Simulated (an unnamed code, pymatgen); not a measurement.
# What cell gives these lines?

The list is the powder pattern of one crystalline phase, taken with Mo Kα (mean) X-rays, λ = 0.71073 Å. It contains Cr and Li.

The pattern is calculated, not measured: kinematic powder X-ray diffraction, neutral independent atoms without anomalous dispersion, Lorentz-polarisation factor of an unpolarised beam without monochromator (pymatgen; no thermal factor). Listed are lines of intensity 2 or more between 0° and 30°.

```
2θ (°)   d (Å)      I
 4.193  9.7145  100.0
 8.391  4.8572   21.3
12.601  3.2382    7.0
16.828  2.4286    7.1
17.678  2.3127    6.3
18.176  2.2498   11.1
19.597  2.0881   18.8
20.505  1.9966    4.1
20.938  1.9557    3.9
21.078  1.9429    2.2
21.768  1.8820    7.5
22.190  1.8467    3.1
24.139  1.6995    2.1
24.501  1.6748    4.7
26.642  1.5423    3.5
27.641  1.4876    2.4
```

Q: What are the crystal system, the lattice parameters and the possible space groups?

A cell with orthorhombic axes accounts for every line: 1/d² = h²/a² + k²/b² + l²/c². Least squares over the listed lines gives 1/a² = 0.124251, 1/b² = 0.062712 and 1/c² = 0.010596 Å⁻².

| 2θ (°) | 1/d² obs | hkl | 1/d² calc |
| --- | --- | --- | --- |
| 4.193 | 0.01060 | 001 | 0.01060 |
| 8.391 | 0.04238 | 002 | 0.04239 |
| 12.601 | 0.09537 | 003 | 0.09537 |
| 16.828 | 0.16955 | 004 | 0.16954 |
| 17.678 | 0.18697 | 110 | 0.18696 |
| 18.176 | 0.19756 | 111 | 0.19756 |
| 19.597 | 0.22934 | 112 | 0.22935 |
| 20.505 | 0.25086 | 020 | 0.25085 |
| 20.938 | 0.26144 | 021 | 0.26145 |
| 21.078 | 0.26491 | 005 | 0.26491 |
| 21.768 | 0.28233 | 113 | 0.28233 |
| 22.190 | 0.29324 | 022 | 0.29324 |
| 24.139 | 0.34622 | 023 | 0.34622 |
| 24.501 | 0.35652 | 114 | 0.35651 |
| 26.642 | 0.42038 | 024 | 0.42039 |
| 27.641 | 0.45187 | 115 | 0.45187 |

Cell: a = 2.8369 Å, b = 3.9932 Å, c = 9.7145 Å; volume 110.0 Å³. The axes may be named in another order, which changes the symbols below.

All indices obey h+k=2n, so the lattice is C-centred (C). The space group sets no further condition on zones or rows. Absences alone leave C222, Cmm2, C2mm, Cm2m and Cmmm; intensities must choose among them.

The lines alone don't give the cell's content. In the model, 2 formula units of Li3Cr fill the cell, 13.8 Å³ a site, density 2.20 g/cm³.

Structure used (Li₃Cr, Cmmm (no. 65)):

```csv
site,atom,x,y,z
2a,Cr,0,0,0
4l,Li,1/2,0,0.2341
2d,Li,0,0,1/2
```

The structure is made up (other elements in a known structure type) and was relaxed with DFT (PBEsol) in that symmetry; it need not be stable.

Measured cost of the runs behind these results (Li3Cr), all on 4 threads of Intel Xeon Platinum 8259CL at 2.50GHz (Skylake/Cascade Lake), shared host:

| program | run | level | atoms | k-mesh | cutoff | wall time |
| --- | --- | --- | --- | --- | --- | --- |
| pymatgen | X-ray powder pattern | – | – | – | – | 1.6 s |
| unnamed code | cell relaxation | PBEsol, spin-polarised | 4 | 11×11×3 | 420 eV | 36 s |

[Logs are printed without paths, hosts, clocks, repeated set-up lines and the standing remarks that a program may print on its own settings, such as how far it seeks lower states.]

[A formula made up here can match a known compound.]
